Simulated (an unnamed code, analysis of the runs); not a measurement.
# From contact to tunnelling in a linear Bi chain, part 3 of 4

How fast does the current decay across a gap in a linear Bi chain?

unnamed code; DFT PBE, plane waves, PAW; relaxation of a chain's period (the session's first sound run).

So far, conductance of the junction (G₀): step 4 (transmission, stretch of the bond -0.2 Å) 2.92; step 5 (stretch of the bond 0.3 Å) 2.78.

## (6) Landauer integrals

This step: Landauer integrals over the computed T(E), interpolated linearly between its energies (analysis of the runs above).

Conductance and thermopower are moments of T(E) over the thermal window; sliding the window along E stands for a gate that leaves T(E) rigid.

Numbers from this step:

```yaml
conductance_at_300_k_interpolated_from_t_e: 2.781 G₀
thermopower_at_300_k: -0.3431 μV/K
lorenz_number_over_l0: 0.9981
```

T(E) held rigid; rough near sharp steps of T(E). Table of conductance at 300 K by shift of the leads' level:

| shift of the leads' level (eV) | conductance at 300 K (G₀) |
| --- | --- |
| -1.6 | 0.957 |
| -1.4 | 1.67 |
| -1.2 | 2.17 |
| -1.0 | 2.42 |
| -0.8 | 2.52 |
| -0.6 | 2.58 |
| -0.4 | 2.65 |
| -0.2 | 2.73 |
| 0.0 | 2.78 |
| 0.2 | 2.79 |
| 0.4 | 2.77 |
| 0.6 | 2.75 |
| 0.8 | 2.73 |
| 1.0 | 2.73 |
| 1.2 | 2.71 |
| 1.4 | 2.66 |
| 1.6 | 2.53 |

T(E) held rigid; rough near sharp steps of T(E). The thermopower at 300 K by shift of the leads' level:

shift of the leads' level (eV), thermopower at 300 K (μV/K) and a bar from the least value:
```
     -1.6       -5.3 ##################
     -1.4      -17.3 
     -1.2       -5.9 #################
     -1.0       -2.4 ######################
     -0.8       -0.9 ########################
     -0.6       -1.0 ########################
     -0.4       -1.2 ########################
     -0.2       -0.9 ########################
      0.0       -0.3 #########################
      0.2        0.1 ##########################
      0.4        0.3 ##########################
      0.6        0.3 ##########################
      0.8        0.1 ##########################
      1.0        0.1 ##########################
      1.2        0.4 ##########################
      1.4        1.1 ###########################
      1.6        2.9 ##############################
```

The two levels move by half the bias each and T(E) is held rigid. Table of current from the zero-bias T(E) by bias:

| bias (V) | current from the zero-bias T(E) (μA) |
| --- | --- |
| 0.000 | 0 |
| 0.100 | 21.5 |
| 0.200 | 43.1 |
| 0.300 | 64.6 |
| 0.400 | 86.0 |
| 0.500 | 107 |
| 0.600 | 129 |
| 0.700 | 150 |
| 0.800 | 171 |
| 0.900 | 192 |
| 1.000 | 213 |
| 1.100 | 233 |
| 1.200 | 254 |
| 1.300 | 275 |
| 1.400 | 295 |
| 1.500 | 316 |
| 1.600 | 336 |
| 1.700 | 356 |
| 1.800 | 377 |
| 1.900 | 397 |
| 2.000 | 417 |

By hand, Mott's formula: S = −(π²k²T/3e) d ln T/dE, and π²k²T/3e = 7.33 μV/K × eV at 300 K. The computed T is 2.77 at -0.075 eV and 2.79 at +0.065 eV, so d ln T/dE ≈ 0.0484 per eV and S ≈ -0.355 μV/K, against -0.343 from the integrals.

The thermopower is -0.343 μV/K. The Lorenz ratio is 1.00, where the Wiedemann-Franz law gives 1. Moving the level by up to 0.1 eV either way gives -0.62 to -0.090 μV/K.

## (7) Transmission between the leads, stretch of the bond 0.7 Å

This step: DFT PBE, plane waves, PAW; transmission of a junction in a chain (unnamed code).

The bond is now opened by 0.7 Å, the other bonds kept.

The cell differs from the one that the last finished run ended in (c 34.561 → 34.961 Å).

Contents of input.yaml:

```yaml
crystal:
  lattice:
    - [7.5, 0.0, 0.0]
    - [0.0, 7.5, 0.0]
    - [0.0, 0.0, 34.9608874262]
  atoms:
    - { symbol: Bi, position: [0.5, 0.5, 0.0] }
    - { symbol: Bi, position: [0.5, 0.5, 0.081664802] }
    - { symbol: Bi, position: [0.5, 0.5, 0.163329604] }
    - { symbol: Bi, position: [0.5, 0.5, 0.244994406] }
    - { symbol: Bi, position: [0.5, 0.5, 0.326659208] }
    - { symbol: Bi, position: [0.5, 0.5, 0.40832401] }
    - { symbol: Bi, position: [0.5, 0.5, 0.510011188] }
    - { symbol: Bi, position: [0.5, 0.5, 0.59167599] }
    - { symbol: Bi, position: [0.5, 0.5, 0.673340792] }
    - { symbol: Bi, position: [0.5, 0.5, 0.755005594] }
    - { symbol: Bi, position: [0.5, 0.5, 0.836670396] }
    - { symbol: Bi, position: [0.5, 0.5, 0.918335198] }
kpoints:
  mp_grid: { grid: [1, 1, 4] }
scf:
  occupations: { method: fermi_dirac, width: 0.05 }
hamiltonian:
  xc: pbe
output:
  transmission:
    e_range: [-2, 2]
    de: 0.035
    kmesh: [1, 1]
    reduced_basis: true
    leads: [[11, 0]]
  dos: { projected: true, e_range: [-4, 3] }
  write_potential: true
  write_density: true
  volumetric_format: npy
```

The run is started by

```
dft run input.yaml --threads 4 --pin off --max-ram 8192MiB --backend cpu --events-out ev --progress --plain --runs-dir out
```

Numbers of over 12 decimals in the logs are rounded to 6 here.

Log:

```text
[...]
Crystal: 12 atoms, lattice volume = 1966.550 Å³
Basis set: ecut = 420 eV, 38469 PW (Γ)
Bands: 108, of which v1, the nominal top of the filled ones, is band 90 counted from 1 (89 counted from 0)
Symmetry: 16 space group operations
[...]
k-points: 3 of 4
[...]
basis      : 497 plane waves across, 44 finite elements along
  points     : 1, standing for a mesh of 1 x 1
[...]
filled         : 12.6 meV under the level at which it is neutral
    channels       : 3.000000e0 a spin
[...]
junction   : crystal 0 to crystal 0, -1.43 to 30.68 Å
    transmission   : 1.959623e0 a spin
[...]
conductance    : 2.6979e14 S/m² at 300 K (2.6980e14 on every other energy)
[...]
resistance     : 1.2867e-3 Ω µm² beyond half of each lead's own
[key lines of the parts left out:]
SCF converged after 9 iterations
Free energy (F): -148744.215763 eV
Fermi energy:    -1.484987 eV
```

Elapsed: 36 s, on 4 threads of Intel Xeon Platinum 8488C (Sapphire Rapids), shared host; peak memory 3.3 GiB.

Transmission, one spin against energy, zero at the Fermi level:

energy (eV), transmission, one spin and a bar from the least value:
```
   -2.000       0.66 
   -1.790       0.68 
   -1.615       0.70 #
   -1.405       0.87 #####
   -1.195       1.09 ##########
   -0.985       1.32 ###############
   -0.810       1.42 #################
   -0.600       1.51 ###################
   -0.390       1.65 ######################
   -0.215       1.81 ##########################
   -0.005       1.96 #############################
    0.135       1.99 ##############################
    0.205       1.99 ##############################
    0.415       1.94 #############################
    0.590       1.89 ############################
    0.800       1.87 ###########################
    1.010       1.86 ###########################
    1.185       1.83 ##########################
    1.395       1.73 ########################
    1.605       1.53 ####################
    1.815       1.13 ###########
```

The conductance is 1.96 G₀, with 3 channels a spin open in the lead. The conductance is 0.70 times that of the last run that gave one. The lead's Hamiltonian steps by 21.3 meV, which the program lets pass, though it counts in the error estimate.

## (8) The open system, stretch of the bond 1.2 Å

The bond is now opened by 1.2 Å, the other bonds kept.

The cell differs from the one that the last finished run ended in (c 34.961 → 35.461 Å).

input.yaml, the sections that differ from step 7:

```yaml
crystal:
  lattice:
    - [7.5, 0.0, 0.0]
    - [0.0, 7.5, 0.0]
    - [0.0, 0.0, 35.4608874262]
  atoms:
    - { symbol: Bi, position: [0.5, 0.5, 0.0] }
    - { symbol: Bi, position: [0.5, 0.5, 0.080513325] }
    - { symbol: Bi, position: [0.5, 0.5, 0.16102665] }
    - { symbol: Bi, position: [0.5, 0.5, 0.241539975] }
    - { symbol: Bi, position: [0.5, 0.5, 0.3220533] }
    - { symbol: Bi, position: [0.5, 0.5, 0.402566625] }
    - { symbol: Bi, position: [0.5, 0.5, 0.51692005] }
    - { symbol: Bi, position: [0.5, 0.5, 0.597433375] }
    - { symbol: Bi, position: [0.5, 0.5, 0.6779467] }
    - { symbol: Bi, position: [0.5, 0.5, 0.758460025] }
    - { symbol: Bi, position: [0.5, 0.5, 0.83897335] }
    - { symbol: Bi, position: [0.5, 0.5, 0.919486675] }
# kpoints, scf, hamiltonian, output: as in step 7
```

Log:

```text
[...]
Crystal: 12 atoms, lattice volume = 1994.675 Å³
Basis set: ecut = 420 eV, 39039 PW (Γ)
Bands: 108, of which v1, the nominal top of the filled ones, is band 90 counted from 1 (89 counted from 0)
Symmetry: 16 space group operations
[...]
k-points: 3 of 4
[...]
points     : 1, standing for a mesh of 1 x 1
[...]
filled         : 23.3 meV under the level at which it is neutral
    channels       : 3.000000e0 a spin
[...]
junction   : crystal 0 to crystal 0, -1.43 to 31.18 Å
    transmission   : 9.158897e-1 a spin
[...]
conductance    : 1.2616e14 S/m² at 300 K (1.2617e14 on every other energy)
[...]
resistance     : 5.5067e-3 Ω µm² beyond half of each lead's own
[key lines of the parts left out:]
SCF converged after 11 iterations
Free energy (F): -148743.961019 eV
Fermi energy:    -1.523472 eV
```

Elapsed: 36 s, on 4 threads; peak memory 3.3 GiB; 2.2 min of CPU time.

Table of transmission, one spin by energy, zero at the Fermi level:

| energy (eV) | transmission, one spin |
| --- | --- |
| -2.000 | 0.280 |
| -1.790 | 0.305 |
| -1.615 | 0.325 |
| -1.405 | 0.376 |
| -1.195 | 0.446 |
| -0.985 | 0.530 |
| -0.810 | 0.587 |
| -0.600 | 0.641 |
| -0.390 | 0.719 |
| -0.215 | 0.812 |
| -0.005 | 0.916 |
| 0.205 | 0.954 |
| 0.415 | 0.939 |
| 0.590 | 0.925 |
| 0.800 | 0.927 |
| 1.010 | 0.940 |
| 1.185 | 0.936 |
| 1.395 | 0.892 |
| 1.605 | 0.810 |
| 1.815 | 0.679 |

The conductance is 0.916 G₀, with 3 channels a spin open in the lead. The conductance is 0.47 times that of the last run that gave one. The lead's Hamiltonian steps by 19.2 meV, which the program lets pass, though it counts in the error estimate.

## (9) Transmission between the leads, stretch of the bond 1.8 Å

The bond is now opened by 1.8 Å, the other bonds kept.

The cell differs from the one that the last finished run ended in (c 35.461 → 36.061 Å).

Contents of input.yaml:

```yaml
crystal:
  lattice:
    - [7.5, 0.0, 0.0]
    - [0.0, 7.5, 0.0]
    - [0.0, 0.0, 36.0608874262]
  atoms:
    - { symbol: Bi, position: [0.5, 0.5, 0.0] }
    - { symbol: Bi, position: [0.5, 0.5, 0.079173702] }
    - { symbol: Bi, position: [0.5, 0.5, 0.158347404] }
    - { symbol: Bi, position: [0.5, 0.5, 0.237521106] }
    - { symbol: Bi, position: [0.5, 0.5, 0.316694808] }
    - { symbol: Bi, position: [0.5, 0.5, 0.39586851] }
    - { symbol: Bi, position: [0.5, 0.5, 0.524957788] }
    - { symbol: Bi, position: [0.5, 0.5, 0.60413149] }
    - { symbol: Bi, position: [0.5, 0.5, 0.683305192] }
    - { symbol: Bi, position: [0.5, 0.5, 0.762478894] }
    - { symbol: Bi, position: [0.5, 0.5, 0.841652596] }
    - { symbol: Bi, position: [0.5, 0.5, 0.920826298] }
kpoints:
  mp_grid: { grid: [1, 1, 4] }
scf:
  occupations: { method: fermi_dirac, width: 0.05 }
hamiltonian:
  xc: pbe
output:
  transmission:
    e_range: [-2, 2]
    de: 0.035
    kmesh: [1, 1]
    reduced_basis: true
    leads: [[11, 0]]
  dos: { projected: true, e_range: [-4, 3] }
  write_potential: true
  write_density: true
  volumetric_format: npy
  elf: true
```

Log:

```text
[...]
Crystal: 12 atoms, lattice volume = 2028.425 Å³
Basis set: ecut = 420 eV, 39721 PW (Γ)
Bands: 108, of which v1, the nominal top of the filled ones, is band 90 counted from 1 (89 counted from 0)
Symmetry: 16 space group operations
[...]
k-points: 3 of 4
[...]
points     : 1, standing for a mesh of 1 x 1
[...]
filled         : 39.8 meV under the level at which it is neutral
    channels       : 3.000000e0 a spin
[...]
junction   : crystal 0 to crystal 0, -1.43 to 31.78 Å
    transmission   : 2.899326e-1 a spin
[...]
conductance    : 3.9989e13 S/m² at 300 K (3.9998e13 on every other energy)
[...]
resistance     : 2.2587e-2 Ω µm² beyond half of each lead's own
[key lines of the parts left out:]
SCF converged after 11 iterations
Free energy (F): -148743.824831 eV
Fermi energy:    -1.567153 eV
```

It took 39 s on 4 threads; peak memory 3.4 GiB.

The transmission, one spin by energy, zero at the Fermi level:

| energy (eV) | transmission, one spin |
| --- | --- |
| -2.00 | 0.0703 |
| -1.90 | 0.0753 |
| -1.79 | 0.0805 |
| -1.69 | 0.0857 |
| -1.58 | 0.0911 |
| -1.48 | 0.0977 |
| -1.37 | 0.108 |
| -1.23 | 0.121 |
| -1.12 | 0.132 |
| -1.02 | 0.144 |
| -0.92 | 0.157 |
| -0.81 | 0.168 |
| -0.70 | 0.180 |
| -0.60 | 0.193 |
| -0.49 | 0.207 |
| -0.39 | 0.222 |
| -0.28 | 0.241 |
| -0.18 | 0.260 |
| -0.07 | 0.279 |
| -0.01 | 0.290 |
| 0.07 | 0.300 |
| 0.17 | 0.310 |
| 0.28 | 0.318 |
| 0.38 | 0.323 |
| 0.48 | 0.329 |
| 0.59 | 0.334 |
| 0.69 | 0.342 |
| 0.80 | 0.350 |
| 0.91 | 0.359 |
| 1.01 | 0.368 |
| 1.11 | 0.376 |
| 1.22 | 0.382 |
| 1.36 | 0.384 |
| 1.47 | 0.383 |
| 1.57 | 0.380 |
| 1.68 | 0.375 |
| 1.78 | 0.366 |
| 1.89 | 0.348 |
| 1.99 | 0.354 |

The conductance is 0.290 G₀, with 3 channels a spin open in the lead. The conductance is 0.32 times that of the last run that gave one. The lead's Hamiltonian steps by 8.3 meV, which the program lets pass, though it counts in the error estimate.

## (10) Conductance and thermopower from T(E)

This step: Landauer integrals over the computed T(E), interpolated linearly between its energies (analysis of the runs above).

This step gave:

* conductance at 300 K, interpolated from T(E): 0.2903 G₀
* thermopower at 300 K: -3.692 μV/K
* Lorenz number over L0: 0.9950

T(E) held rigid; rough near sharp steps of T(E). Table of conductance at 300 K by shift of the leads' level:

shift of the leads' level (eV), conductance at 300 K (G₀) and a bar from the least value:
```
    -1.65      0.088 
    -1.55      0.093 #
    -1.40      0.105 ##
    -1.30      0.114 ###
    -1.20      0.124 ####
    -1.10      0.135 #####
    -0.95      0.153 #######
    -0.85      0.164 ########
    -0.75      0.175 #########
    -0.65      0.187 ##########
    -0.50      0.206 ############
    -0.40      0.221 ##############
    -0.30      0.238 ###############
    -0.15      0.265 ##################
    -0.05      0.283 ####################
     0.05      0.297 #####################
     0.15      0.308 ######################
     0.30      0.319 #######################
     0.40      0.324 ########################
     0.50      0.329 ########################
     0.65      0.339 #########################
     0.75      0.346 ##########################
     0.85      0.354 ###########################
     0.95      0.363 ############################
     1.10      0.375 #############################
     1.20      0.380 ##############################
     1.30      0.384 ##############################
     1.40      0.384 ##############################
     1.55      0.381 ##############################
     1.65      0.376 #############################
```

T(E) held rigid; rough near sharp steps of T(E). Thermopower at 300 K against shift of the leads' level:

| shift of the leads' level (eV) | thermopower at 300 K (μV/K) |
| --- | --- |
| -1.65 | -4.30 |
| -1.55 | -4.70 |
| -1.45 | -6.38 |
| -1.40 | -6.52 |
| -1.30 | -6.17 |
| -1.20 | -6.12 |
| -1.10 | -6.12 |
| -1.05 | -6.02 |
| -0.95 | -5.58 |
| -0.85 | -5.05 |
| -0.75 | -4.71 |
| -0.65 | -4.67 |
| -0.60 | -4.75 |
| -0.50 | -5.03 |
| -0.40 | -5.31 |
| -0.30 | -5.43 |
| -0.20 | -5.22 |
| -0.15 | -4.97 |
| -0.05 | -4.18 |
| 0.05 | -3.18 |
| 0.15 | -2.23 |
| 0.20 | -1.84 |
| 0.30 | -1.32 |
| 0.40 | -1.13 |
| 0.50 | -1.19 |
| 0.60 | -1.38 |
| 0.65 | -1.49 |
| 0.75 | -1.69 |
| 0.85 | -1.78 |
| 0.95 | -1.72 |
| 1.05 | -1.48 |
| 1.10 | -1.30 |
| 1.20 | -0.853 |
| 1.30 | -0.355 |
| 1.40 | 0.114 |
| 1.45 | 0.323 |
| 1.55 | 0.709 |
| 1.65 | 1.18 |

The two levels move by half the bias each and T(E) is held rigid. The current from the zero-bias T(E) by bias:

| bias (V) | current from the zero-bias T(E) (μA) |
| --- | --- |
| 0.000 | 0 |
| 0.100 | 2.25 |
| 0.200 | 4.49 |
| 0.300 | 6.72 |
| 0.400 | 8.93 |
| 0.500 | 11.1 |
| 0.600 | 13.3 |
| 0.700 | 15.4 |
| 0.800 | 17.6 |
| 0.900 | 19.7 |
| 1.000 | 21.8 |
| 1.100 | 23.8 |
| 1.200 | 25.9 |
| 1.300 | 27.9 |
| 1.400 | 29.9 |
| 1.500 | 32.0 |
| 1.600 | 34.0 |
| 1.700 | 36.0 |
| 1.800 | 38.0 |
| 1.900 | 40.0 |
| 2.000 | 42.0 |

The thermopower is -3.69 μV/K. The Lorenz ratio is 0.99, where the Wiedemann-Franz law gives 1. Moving the level by up to 0.1 eV either way gives -4.6 to -2.7 μV/K.

## (11) Transmission, stretch of the bond 2.5 Å

This step: DFT PBE, plane waves, PAW; transmission of a junction in a chain (unnamed code).

The bond is now opened by 2.5 Å, the other bonds kept.

The cell differs from the one that the last finished run ended in (c 36.061 → 36.761 Å).

Contents of input.yaml:

```yaml
crystal:
  lattice:
    - [7.5, 0.0, 0.0]
    - [0.0, 7.5, 0.0]
    - [0.0, 0.0, 36.7608874262]
  atoms:
    - { symbol: Bi, position: [0.5, 0.5, 0.0] }
    - { symbol: Bi, position: [0.5, 0.5, 0.077666078] }
    - { symbol: Bi, position: [0.5, 0.5, 0.155332156] }
    - { symbol: Bi, position: [0.5, 0.5, 0.232998234] }
    - { symbol: Bi, position: [0.5, 0.5, 0.310664312] }
    - { symbol: Bi, position: [0.5, 0.5, 0.38833039] }
    - { symbol: Bi, position: [0.5, 0.5, 0.534003532] }
    - { symbol: Bi, position: [0.5, 0.5, 0.61166961] }
    - { symbol: Bi, position: [0.5, 0.5, 0.689335688] }
    - { symbol: Bi, position: [0.5, 0.5, 0.767001766] }
    - { symbol: Bi, position: [0.5, 0.5, 0.844667844] }
    - { symbol: Bi, position: [0.5, 0.5, 0.922333922] }
kpoints:
  mp_grid: { grid: [1, 1, 4] }
scf:
  occupations: { method: fermi_dirac, width: 0.05 }
hamiltonian:
  xc: pbe
output:
  transmission:
    e_range: [-2, 2]
    de: 0.035
    kmesh: [1, 1]
    reduced_basis: true
    leads: [[11, 0]]
  dos: { projected: true, e_range: [-4, 3] }
  write_potential: true
  write_density: true
  volumetric_format: npy
```

Log:

```text
[...]
Crystal: 12 atoms, lattice volume = 2067.800 Å³
Basis set: ecut = 420 eV, 40491 PW (Γ)
Bands: 108, of which v1, the nominal top of the filled ones, is band 90 counted from 1 (89 counted from 0)
Symmetry: 16 space group operations
[...]
k-points: 3 of 4
[...]
points     : 1, standing for a mesh of 1 x 1
[...]
filled         : 46.6 meV under the level at which it is neutral
    channels       : 3.000000e0 a spin
[...]
junction   : crystal 0 to crystal 0, -1.43 to 32.48 Å
    transmission   : 6.691834e-2 a spin
[...]
conductance    : 9.2447e12 S/m² at 300 K (9.2483e12 on every other energy)
[...]
resistance     : 1.0575e-1 Ω µm² beyond half of each lead's own
[key lines of the parts left out:]
SCF converged after 11 iterations
Free energy (F): -148743.772942 eV
Fermi energy:    -1.615340 eV
```

Run time: 36 s. Hardware: 4 threads; peak memory 3.4 GiB.

The conductance is 0.0671 G₀, with 3 channels a spin open in the lead. The conductance is 0.23 times that of the last run that gave one. The lead's Hamiltonian steps by 3.2 meV, which the program lets pass, though it counts in the error estimate.

## (12) Transmission, stretch of the bond 3.3 Å

The bond is now opened by 3.3 Å, the other bonds kept.

The cell differs from the one that the last finished run ended in (c 36.761 → 37.561 Å).

input.yaml, the sections that differ from step 11:

```yaml
crystal:
  lattice:
    - [7.5, 0.0, 0.0]
    - [0.0, 7.5, 0.0]
    - [0.0, 0.0, 37.5608874262]
  atoms:
    - { symbol: Bi, position: [0.5, 0.5, 0.0] }
    - { symbol: Bi, position: [0.5, 0.5, 0.076011888] }
    - { symbol: Bi, position: [0.5, 0.5, 0.152023775] }
    - { symbol: Bi, position: [0.5, 0.5, 0.228035663] }
    - { symbol: Bi, position: [0.5, 0.5, 0.30404755] }
    - { symbol: Bi, position: [0.5, 0.5, 0.380059438] }
    - { symbol: Bi, position: [0.5, 0.5, 0.543928675] }
    - { symbol: Bi, position: [0.5, 0.5, 0.619940562] }
    - { symbol: Bi, position: [0.5, 0.5, 0.69595245] }
    - { symbol: Bi, position: [0.5, 0.5, 0.771964337] }
    - { symbol: Bi, position: [0.5, 0.5, 0.847976225] }
    - { symbol: Bi, position: [0.5, 0.5, 0.923988112] }
# kpoints, scf, hamiltonian, output: as in step 11
```

Log:

```text
[...]
Crystal: 12 atoms, lattice volume = 2112.800 Å³
Basis set: ecut = 420 eV, 41389 PW (Γ)
Bands: 108, of which v1, the nominal top of the filled ones, is band 90 counted from 1 (89 counted from 0)
Symmetry: 16 space group operations
[...]
k-points: 3 of 4
[...]
points     : 1, standing for a mesh of 1 x 1
[...]
filled         : 48.4 meV under the level at which it is neutral
    channels       : 3.000000e0 a spin
[...]
junction   : crystal 0 to crystal 0, -1.43 to 33.28 Å
    transmission   : 1.206040e-2 a spin
[...]
conductance    : 1.6692e12 S/m² at 300 K (1.6702e12 on every other energy)
[...]
resistance     : 5.9667e-1 Ω µm² beyond half of each lead's own
[key lines of the parts left out:]
SCF converged after 11 iterations
Free energy (F): -148743.755859 eV
Fermi energy:    -1.669162 eV
```

Elapsed: 41 s, on 4 threads; peak memory 3.5 GiB.

The conductance is 0.0121 G₀, with 3 channels a spin open in the lead. The conductance is 0.18 times that of the last run that gave one. The lead's Hamiltonian steps by 2.0 meV, which the program lets pass, though it counts in the error estimate.

(Part 3 of 4 ends here.)

[Logs are printed without paths, hosts, clocks, repeated set-up lines and the standing remarks that a program may print on its own settings, such as how far it seeks lower states.]

[Hosts, paths, dates, database ids (printed as entryN), source tags and the programs' standing remarks are cut or masked in the printed files.]
